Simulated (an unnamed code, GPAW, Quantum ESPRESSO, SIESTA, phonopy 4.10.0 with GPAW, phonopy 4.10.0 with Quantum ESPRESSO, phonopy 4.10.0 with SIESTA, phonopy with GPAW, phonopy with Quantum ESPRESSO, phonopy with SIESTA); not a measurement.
**VSe2 (P-3m1): zone-centre modes from displaced atoms**

Wanted: relaxed cell and Γ modes of VSe2 (P-3m1), from more than one program.

Method: DFT LDA, scalar-relativistic, plane waves, JTH PAW pseudopotentials, collinear spin (first level), in Quantum ESPRESSO 7.5.

This is a report of a sequence of runs, with most program output left out.

**1. Starting point**

The cell holds 3 atoms: 1 V and 2 Se. Its edges and angles: a = 3.300 Å, b = 3.300 Å, c = 20.000 Å, α = 90.0°, β = 90.0°, γ = 120.0°. Vacuum lies along c.

**2. A probe with smearing**

A cheap run with smearing and empty bands tells whether the crystal has a gap and keeps its moments, which sets the smearing width and the k meshes later on.

This step: DFT LDA, scalar-relativistic, plane waves, PAW; PAW set soft_1 (unnamed code).

Input file input.yaml:

```yaml
crystal:
  lattice:
    - [3.3, 0.0, 0.0]
    - [-1.65, 2.85788, 0.0]
    - [0.0, 0.0, 20.0]
  atoms:
    - { symbol: V, position: [0.0, 0.0, 0.5], spin: 2.0 }
    - { symbol: Se, position: [0.333333, 0.666667, 0.57659] }
    - { symbol: Se, position: [0.666667, 0.333333, 0.42341] }
kpoints:
  mp_grid: { grid: [6, 6, 1] }
hamiltonian:
  xc: lda
  pseudopotentials: { kind: paw, paw: { folder: soft_1 }, xc_functional: pbe }
scf:
  occupations: { method: gaussian, width: 0.1 }
output:
  forces: true
  stress: true
  eigenvalues: true
  populations: true
magnetization:
  spin_polarized: true
```

Command:

```sh
$ dft run input.yaml --threads 4 --pin off --max-ram 9216MiB --backend cpu --events-out ev --progress --plain --runs-dir out
```

It took 2.4 s on 4 threads of Arm Neoverse V2, shared host; peak memory 0.47 GiB.

Worked out from the results:

| Quantity | Value |
| --- | --- |
| site moments | 0.03880, -0.002120, -0.002120 μB |
| gap on the k-mesh | 0 eV |
| area per atom | 3.144 Å² |

No gap opens on this mesh, so smearing is kept.

**3. Relaxing the cell, Quantum ESPRESSO LDA**

A level has its own equilibrium cell, which is sought here; levels that aren't relaxed below take the first one's cell. Plane waves with collinear spin potentials: the basis doesn't move with the atoms and converges with the cutoff.

This step: DFT LDA, scalar-relativistic, plane waves, JTH PAW pseudopotentials, collinear spin (Quantum ESPRESSO 7.5).

Input file relax.py:

```python
import os
import numpy as np
from ase.io import read, write
from ase.calculators.espresso import Espresso, EspressoProfile
from ase.constraints import FixSymmetry
from ase.optimize import BFGS
from ase.filters import FrechetCellFilter

moments = [0.16, -0.0, -0.0]
def calculator(label):
    return Espresso(profile=EspressoProfile(command='mpirun -n 4 pw.x -nk 4', pseudo_dir=os.path.abspath('pseudo')), directory=label,
                    pseudopotentials={'V': 'V.upf', 'Se': 'Se.upf'}, kpts=(15, 15, 1),
                    input_data=dict(ecutwfc=54.0, ecutrho=270.0, occupations='smearing', smearing='fd', degauss=0.00735, conv_thr=1e-10,
                                    mixing_beta=0.4, electron_maxstep=200, tprnfor=True, tstress=True, disk_io='none'))

atoms = read('POSCAR')
atoms.set_initial_magnetic_moments(moments)
atoms.set_constraint(FixSymmetry(atoms, symprec=1e-3))
atoms.calc = calculator('relax')
opt = BFGS(FrechetCellFilter(atoms, mask=[1, 1, 0, 0, 0, 1]), trajectory='relax.traj')
if not opt.run(fmax=0.002, steps=80):
    raise RuntimeError('relaxation not converged')
print('cell', atoms.cell.cellpar().round(4), 'volume per atom', round(atoms.get_volume() / len(atoms), 4))
```

Input file POSCAR:

```
V  Se
 1.0000000000000000
     3.2999999999999998    0.0000000000000000    0.0000000000000000
    -1.6499999999999999    2.8578800000000002    0.0000000000000000
     0.0000000000000000    0.0000000000000000   20.0000000000000000
 V   Se 
   1   2
Direct
  0.0000000000000000  0.0000000000000000  0.5000000000000000
  0.3333330000000000  0.6666670000000000  0.5765900000000000
  0.6666669999999999  0.3333330000000000  0.4234100000000000
```

Command:

```sh
$ python relax.py
```

Step by step:

```csv
step,energy less that of the first step (eV),largest force (eV/Å),volume (Å³)
1,0.0000,0.1671,188.62
2,-0.0037,0.1637,188.03
3,-0.0275,0.0860,180.37
4,-0.0278,0.0659,180.55
5,-0.0281,0.0025,180.69
6,-0.0281,0.0001,180.66
```

```csv
cell as run,before,after,change
a (Å),3.300,3.230,-2.1 %
b (Å),3.300,3.230,-2.1 %
```

The atoms that moved most (Å, along periodic axes as changes of fractional coordinates times the final cell, across vacuum about the mean position):

```csv
atom,dx,dy,dz,length
Se2,0.000,0.000,0.041,0.041
Se3,0.000,0.000,-0.041,0.041
```

Final coordinates:

```xyz
3
Lattice="3.2296 0.0000 0.0000 -1.6148 2.7969 0.0000 0.0000 0.0000 20.0000" Properties=species:S:1:pos:R:3
V     0.0000    0.0000   10.0000
Se    0.0000    1.8646   11.5733
Se    1.6148    0.9323    8.4267
```

Worked out from the results:

```yaml
area_per_atom: 3.011 Å²
```

The cutoff is raised for this step, since the stress converges more slowly than the forces and a low one would shrink the cell.

**4. Displaced cells, Quantum ESPRESSO LDA (own cell)**

At the zone centre all cells move alike, so single atoms of the unit cell are moved, by 0.02 Å along the few directions that symmetry leaves unlike.

Input file forces.py:

```python
import os
import numpy as np
from ase.io import read, write
from ase.calculators.espresso import Espresso, EspressoProfile
from glob import glob

moments = [0.16, -0.0, -0.0]
def calculator(label):
    return Espresso(profile=EspressoProfile(command='mpirun -n 4 pw.x -nk 4', pseudo_dir=os.path.abspath('pseudo')), directory=label,
                    pseudopotentials={'V': 'V.upf', 'Se': 'Se.upf'}, kpts=(15, 15, 1),
                    input_data=dict(ecutwfc=40.0, ecutrho=200.0, occupations='smearing', smearing='fd', degauss=0.00735, conv_thr=1e-10,
                                    mixing_beta=0.4, electron_maxstep=200, tprnfor=True, tstress=False, disk_io='none'))

forces = []
for name in sorted(glob('POSCAR-*')):
    atoms = read(name, format='vasp')
    atoms.set_initial_magnetic_moments(np.repeat(moments, 1))
    atoms.calc = calculator(name.replace('POSCAR', 'disp'))
    forces.append(atoms.get_forces())
    print(name, 'energy', round(atoms.get_potential_energy(), 6), 'eV  largest force', round(float(abs(forces[-1]).max()), 5), 'eV/A', flush=True)
np.save('forces.npy', np.array(forces))
```

Input file POSCAR:

```
V  Se
 1.0000000000000000
     3.2296065654571984    0.0000000000000000    0.0000000000000000
    -1.6148032827285992    2.7969213299149440    0.0000000000000000
     0.0000000000000000    0.0000000000000000   20.0000000000000000
 V   Se 
   1   2
Direct
  0.0000000000000000  0.0000000000000000  0.5000000000000000
  0.3333333333333333  0.6666666666666666  0.5786647000000000
  0.6666666666666665  0.3333333333333333  0.4213353000000001
```

Input file displace.py:

```python
import phonopy
from phonopy.interface.calculator import read_crystal_structure, write_supercells_with_displacements

cell, info = read_crystal_structure('POSCAR', interface_mode='vasp')
cell.magnetic_moments = [0.16, -0.0, -0.0]
ph = phonopy.Phonopy(cell, supercell_matrix=[1, 1, 1], primitive_matrix='P')
ph.generate_displacements(distance=0.02, is_diagonal=False)
write_supercells_with_displacements('vasp', ph.supercell, ph.supercells_with_displacements)
ph.save('phonopy_disp.yaml')
print(len(ph.supercells_with_displacements), 'displaced supercells of', len(ph.supercell), 'atoms')
```

Command:

```sh
$ python displace.py
$ python forces.py
```

The largest force components lie between 0.097 and 0.41 eV/Å. The forces are taken at 40 Ry, well under the cutoff of the relaxation, so they carry a larger basis error.

**5. From forces to phonons, Quantum ESPRESSO LDA (own cell)**

Forces over shifts give the constants, symmetry fills in the rest, and the drift of the forces is removed so that the acoustic modes vanish at Γ.

Input file phonons.py:

```python
import numpy as np
import phonopy

ph = phonopy.load('phonopy_disp.yaml', produce_fc=False, is_nac=False)
f = np.load('forces.npy')
ph.forces = f - f.mean(axis=1, keepdims=True)
ph.produce_force_constants()
ph.symmetrize_force_constants()
ph.run_qpoints([[0, 0, 0]])
print('THz', np.round(ph.qpoints.frequencies[0], 3))
ph.set_irreps([0, 0, 0], degeneracy_tolerance=0.05)
ph.show_irreps()
```

Command:

```sh
$ python phonons.py
```

Worked out from the results:

- highest optical zone-centre mode (no LO-TO term): 378.1 cm⁻¹
- lowest optical zone-centre mode: 147.4 cm⁻¹

No LO-TO term; unit eigenvectors of the mass-weighted matrix. The modes at Γ (shares of kinetic energy by element, %):

```csv
mode,frequency (cm⁻¹),V %,Se %
1,0.0,24,76
2,0.0,24,76
3,0.0,24,76
4,147.4,0,100
5,147.4,0,100
6,215.4,0,100
7,218.5,76,24
8,218.5,76,24
9,378.1,76,24
```

Displacements in mode 5 (147.4 cm⁻¹), the largest set to 1:
```
V1   0.00  0.00  0.00
Se2 -1.00  0.02  0.00
Se3  1.00 -0.02  0.00
```

Displacements in mode 6 (215.4 cm⁻¹), the largest set to 1:
```
V1   0.00  0.00  0.00
Se2  0.00  0.00 -1.00
Se3  0.00  0.00  1.00
```

The lowest optical mode at Γ lies at 147 cm⁻¹.

**6. Relaxing the cell, GPAW LDA**

A level has its own equilibrium cell, which is sought here; levels that aren't relaxed below take the first one's cell. Plane waves don't move with the atoms and converge with the cutoff; the PAW setups add fixed atomic parts.

This step: DFT LDA, scalar-relativistic, plane waves, GPAW PAW setups, collinear spin (GPAW 26.7.0).

Input file relax.py:

```python
import os
import numpy as np
from ase.io import read, write
from gpaw import GPAW, PW, FermiDirac
from ase.constraints import FixSymmetry
from ase.optimize import BFGS
from ase.filters import FrechetCellFilter

moments = [0.16, -0.0, -0.0]
def calculator(label):
    return GPAW(mode=PW(650), xc='LDA', kpts={'size': (15, 15, 1), 'gamma': True}, occupations=FermiDirac(0.1),
                convergence={'forces': 1e-4, 'density': 1e-7}, maxiter=200, txt=label + '.txt')

atoms = read('POSCAR')
atoms.set_initial_magnetic_moments(moments)
atoms.set_constraint(FixSymmetry(atoms, symprec=1e-3))
atoms.calc = calculator('relax')
opt = BFGS(FrechetCellFilter(atoms, mask=[1, 1, 0, 0, 0, 1]), trajectory='relax.traj')
if not opt.run(fmax=0.002, steps=80):
    raise RuntimeError('relaxation not converged')
print('cell', atoms.cell.cellpar().round(4), 'volume per atom', round(atoms.get_volume() / len(atoms), 4))
```

POSCAR is that of step 4.

Command:

```sh
$ mpirun -n 4 gpaw python relax.py
```

Little changed from the start: no atom moved by 0.005 Å and no cell edge by 0.1 %.

Numbers from this step:

```yaml
area_per_atom: 3.007 Å²
```

The cutoff is raised for this step, since the stress converges more slowly than the forces and a low one would shrink the cell.

**7. Forces on displaced atoms, GPAW LDA (own cell)**

Input file forces.py:

```python
import os
import numpy as np
from ase.io import read, write
from gpaw import GPAW, PW, FermiDirac
from glob import glob
from ase.parallel import parprint, world

moments = [0.16, -0.0, -0.0]
def calculator(label):
    return GPAW(mode=PW(500), xc='LDA', kpts={'size': (15, 15, 1), 'gamma': True}, occupations=FermiDirac(0.1),
                convergence={'forces': 1e-4, 'density': 1e-7}, maxiter=200, txt=label + '.txt')

forces = []
for name in sorted(glob('POSCAR-*')):
    atoms = read(name, format='vasp')
    atoms.set_initial_magnetic_moments(np.repeat(moments, 1))
    atoms.calc = calculator(name.replace('POSCAR', 'disp'))
    forces.append(atoms.get_forces())
    parprint(name, 'energy', round(atoms.get_potential_energy(), 6), 'eV  largest force', round(float(abs(forces[-1]).max()), 5), 'eV/A', flush=True)
if world.rank == 0:
    np.save('forces.npy', np.array(forces))
```

Input file POSCAR:

```
V  Se
 1.0000000000000000
     3.2276381064533108    0.0000000000000000    0.0000000000000000
    -1.6138190282266549    2.7952166088450268    0.0000000000000000
     0.0000000000000000    0.0000000000000000   20.0000000000000000
 V   Se 
   1   2
Direct
  0.0000000000000000  0.0000000000000000  0.5000000000000000
  0.3333333333333333  0.6666666666666666  0.5787122000000000
  0.6666666666666665  0.3333333333333333  0.4212878000000000
```

displace.py is that of step 4.

Command:

```sh
$ python displace.py
$ mpirun -n 4 gpaw python forces.py
```

Numbers from this step:

| Property | Result |
| --- | --- |
| net force left over, by displaced cell | 0, 4.00e-5, 0, 1.00e-5, 0 eV/Å |

The largest force components lie between 0.095 and 0.40 eV/Å.

**8. Force constants by phonopy, GPAW LDA (own cell)**

phonons.py is that of step 5.

Command:

```sh
$ python phonons.py
```

Worked out from the results:

| Quantity | Value |
| --- | --- |
| highest optical zone-centre mode (no LO-TO term) | 375.7 cm⁻¹ |
| lowest optical zone-centre mode | 146.8 cm⁻¹ |

No LO-TO term; unit eigenvectors of the mass-weighted matrix. The modes at Γ (shares of kinetic energy by element, %):

```csv
mode,frequency (cm⁻¹),V %,Se %
1,0.0,24,76
2,0.0,24,76
3,0.0,24,76
4,146.8,0,100
5,146.8,0,100
6,213.7,76,24
7,213.7,76,24
8,215.4,0,100
9,375.7,76,24
```

The highest optical mode goes from 378.1 cm⁻¹ in the first level to 375.7 cm⁻¹, in a cell 0.1 % smaller.

**9. The two compared: Quantum ESPRESSO LDA JTH PAW 40 (own cell) and GPAW LDA 500 (own cell)**

Modes are matched by rank at each shared wavevector, so modes of unlike symmetry can be paired where their order differs.

Worked out from the results:

```
root-mean-square difference : 2.65 cm⁻¹
largest difference          : 4.8 cm⁻¹
```

Mode numbers are those of the first run; the acoustic modes at Γ are left out. Frequencies side by side, by row:

```csv
q (reciprocal lattice),mode,Quantum ESPRESSO LDA JTH PAW 40 (own cell) (cm⁻¹),GPAW LDA 500 (own cell) (cm⁻¹)
0 0 0,4,147.4,146.8
0 0 0,5,147.4,146.8
0 0 0,6,215.4,213.7
0 0 0,7,218.5,213.7
0 0 0,8,218.5,215.4
0 0 0,9,378.1,375.7
```

The largest difference on the solved modes is 4.8 cm⁻¹, 1.3 % of the first level's highest frequency, between 219 and 214 cm⁻¹ as paired by rank.

**10. The level's own cell, SIESTA LDA DZP**

A level has its own equilibrium cell, which is sought here; levels that aren't relaxed below take the first one's cell. Strictly confined atomic orbitals (DZP) keep the basis small; forces then carry an error of the basis and a ripple from the real-space grid.

This step: DFT LDA, numerical atomic orbitals (DZP), PseudoDojo norm-conserving pseudopotentials converted to PSML, collinear spin (SIESTA 5.4.2).

Input file relax.py:

```python
import os
import numpy as np
from ase.io import read, write
from ase.units import Rydberg
from ase.calculators.siesta import Siesta
from ase.calculators.siesta.parameters import Species
from ase.constraints import FixSymmetry
from ase.optimize import BFGS
from ase.filters import FrechetCellFilter

moments = [0.16, -0.0, -0.0]
def calculator(label):
    return Siesta(label='siesta', directory=label, command='mpirun -n 4 siesta < PREFIX.fdf > PREFIX.out', xc='PW92', basis_set='DZP',
                  energy_shift=0.01 * Rydberg, mesh_cutoff=800 * Rydberg, spin='collinear', pseudo_path=os.path.abspath('pseudo'), symlink_pseudos=True,
                  species=[Species(symbol=e, basis_set='DZP', pseudopotential=e + '.psml') for e in ['V', 'Se']],
                  fdf_arguments={'kgrid.MonkhorstPack': ['15 0 0 0.0', '0 15 0 0.0', '0 0 1 0.0'], 'SCF.DM.Tolerance': 1e-6, 'MaxSCFIterations': 200, 'SCF.MustConverge': True,
                                 'ElectronicTemperature': '0.1 eV', 'SCF.Mixer.Weight': 0.2, 'SCF.Mixer.History': 8, 'Diag.ParallelOverK': True,
                                 'Grid.CellSampling': ['0.5 0.5 0.0', '0.5 0.0 0.5', '0.0 0.5 0.5']})

atoms = read('POSCAR')
atoms.set_initial_magnetic_moments(moments)
atoms.set_constraint(FixSymmetry(atoms, symprec=1e-3))
atoms.calc = calculator('relax')
opt = BFGS(FrechetCellFilter(atoms, mask=[1, 1, 0, 0, 0, 1]), trajectory='relax.traj')
if not opt.run(fmax=0.002, steps=80):
    raise RuntimeError('relaxation not converged')
print('cell', atoms.cell.cellpar().round(4), 'volume per atom', round(atoms.get_volume() / len(atoms), 4))
```

Input file POSCAR:

```
V  Se
 1.0000000000000000
     3.2296065654571984    0.0000000000000000    0.0000000000000000
    -1.6148032827285992    2.7969213299149440    0.0000000000000000
     0.0000000000000000    0.0000000000000000   20.0000000000000000
 V   Se 
   1   2
Direct
  0.0000000000000000  0.0000000000000000  0.5000000000000000
  0.3333333333333333  0.6666666666666666  0.5786647000000000
  0.6666666666666665  0.3333333333333333  0.4213353000000001
```

Command:

```sh
$ python relax.py
```

Step by step:

```csv
step,energy less that of the first step (eV),largest force (eV/Å),volume (Å³)
1,0.0000,0.3711,180.66
2,-0.0051,0.2734,181.11
3,-0.0112,0.0110,182.37
4,-0.0112,0.0041,182.39
5,-0.0113,0.0025,182.39
6,-0.0113,0.0016,182.33
7,-0.0113,0.0020,182.28
8,-0.0113,0.0006,182.25
```

```csv
cell as run,before,after,change
a (Å),3.230,3.244,+0.4 %
b (Å),3.230,3.244,+0.4 %
```

The atoms that moved most (Å, along periodic axes as changes of fractional coordinates times the final cell, across vacuum about the mean position):

```csv
atom,dx,dy,dz,length
Se3,0.000,0.000,-0.021,0.021
Se2,0.000,0.000,0.021,0.021
```

The relaxed structure:

```
V Se
1.0
     3.24384    0.00000    0.00000
    -1.62192    2.80924    0.00000
     0.00000    0.00000   20.00000
V Se
1 2
Direct
  0.00000 0.00000 0.50000
  0.33333 0.66667 0.57973
  0.66667 0.33333 0.42027
```

Numbers from this step:

```
area per atom : 3.038 Å²
```

The free energy falls by 3.8 meV an atom, and the optimiser's largest gradient, the cell's included, ends at 6.1e-4 eV/Å.

**11. Forces on displaced atoms, SIESTA LDA DZP (own cell)**

Input file forces.py:

```python
import os
import numpy as np
from ase.io import read, write
from ase.units import Rydberg
from ase.calculators.siesta import Siesta
from ase.calculators.siesta.parameters import Species
from glob import glob

moments = [0.16, -0.0, -0.0]
def calculator(label):
    return Siesta(label='siesta', directory=label, command='mpirun -n 4 siesta < PREFIX.fdf > PREFIX.out', xc='PW92', basis_set='DZP',
                  energy_shift=0.01 * Rydberg, mesh_cutoff=800 * Rydberg, spin='collinear', pseudo_path=os.path.abspath('pseudo'), symlink_pseudos=True,
                  species=[Species(symbol=e, basis_set='DZP', pseudopotential=e + '.psml') for e in ['V', 'Se']],
                  fdf_arguments={'kgrid.MonkhorstPack': ['15 0 0 0.0', '0 15 0 0.0', '0 0 1 0.0'], 'SCF.DM.Tolerance': 1e-6, 'MaxSCFIterations': 200, 'SCF.MustConverge': True,
                                 'ElectronicTemperature': '0.1 eV', 'SCF.Mixer.Weight': 0.2, 'SCF.Mixer.History': 8, 'Diag.ParallelOverK': True,
                                 'Grid.CellSampling': ['0.5 0.5 0.0', '0.5 0.0 0.5', '0.0 0.5 0.5']})

forces = []
for name in sorted(glob('POSCAR-*')):
    atoms = read(name, format='vasp')
    atoms.set_initial_magnetic_moments(np.repeat(moments, 1))
    atoms.calc = calculator(name.replace('POSCAR', 'disp'))
    forces.append(atoms.get_forces())
    print(name, 'energy', round(atoms.get_potential_energy(), 6), 'eV  largest force', round(float(abs(forces[-1]).max()), 5), 'eV/A', flush=True)
np.save('forces.npy', np.array(forces))
```

Input file POSCAR:

```
V  Se
 1.0000000000000000
     3.2438363837645294    0.0000000000000000    0.0000000000000000
    -1.6219181918822647    2.8092447140603292    0.0000000000000000
     0.0000000000000000    0.0000000000000000   20.0000000000000000
 V   Se 
   1   2
Direct
  0.0000000000000000  0.0000000000000000  0.5000000000000000
  0.3333333333333333  0.6666666666666666  0.5797335000000000
  0.6666666666666666  0.3333333333333333  0.4202665000000000
```

displace.py is that of step 7.

Command:

```sh
$ python displace.py
$ python forces.py
```

Numbers from this step:

```
net force left over, by displaced cell : 3.80e-4, 3.40e-4, 2.30e-4, 5.30e-4, 1.80e-4 eV/Å
```

The largest force components lie between 0.097 and 0.41 eV/Å.

**12. From forces to phonons, SIESTA LDA DZP (own cell)**

phonons.py is that of step 8.

Command:

```sh
$ python phonons.py
```

Worked out from the results:

```yaml
highest_optical_zone_centre_mode_no_lo_to_term: 379.8 cm⁻¹
```

No LO-TO term; unit eigenvectors of the mass-weighted matrix. The modes at Γ (shares of kinetic energy by element, %):

```csv
mode,frequency (cm⁻¹),V %,Se %
1,0.0,24,76
2,0.0,24,76
3,0.0,24,76
4,146.8,0,100
5,146.8,0,100
6,211.6,0,100
7,220.2,76,24
8,220.2,76,24
9,379.8,76,24
```

The highest optical mode goes from 378.1 cm⁻¹ in the first level to 379.8 cm⁻¹, in a cell 0.9 % larger.

**13. The two compared: Quantum ESPRESSO LDA JTH PAW 40 (own cell) and SIESTA LDA DZP (own cell)**

Modes are paired by rank here, not by symmetry.

Numbers from this step:

```
root-mean-square difference : 1.98 cm⁻¹
largest difference          : 3.78 cm⁻¹
```

Mode numbers are those of the first run; the acoustic modes at Γ are left out. Frequencies side by side, by row:

```csv
q (reciprocal lattice),mode,Quantum ESPRESSO LDA JTH PAW 40 (own cell) (cm⁻¹),SIESTA LDA DZP (own cell) (cm⁻¹)
0 0 0,4,147.4,146.8
0 0 0,5,147.4,146.8
0 0 0,6,215.4,211.6
0 0 0,7,218.5,220.2
0 0 0,8,218.5,220.2
0 0 0,9,378.1,379.8
```

The largest difference on the solved modes is 3.8 cm⁻¹, 1.00 % of the first level's highest frequency, between 215 and 212 cm⁻¹ as paired by rank.

(Part 1 of 2 ends here.)

[Host names and launcher messages were left out of these logs when they were recorded.]

[Logs are printed without paths, hosts, clocks, repeated set-up lines and the standing remarks that a program may print on its own settings, such as how far it seeks lower states.]

[Hosts, paths, dates, database ids (printed as entryN), source tags and the programs' standing remarks are cut or masked in the printed files.]
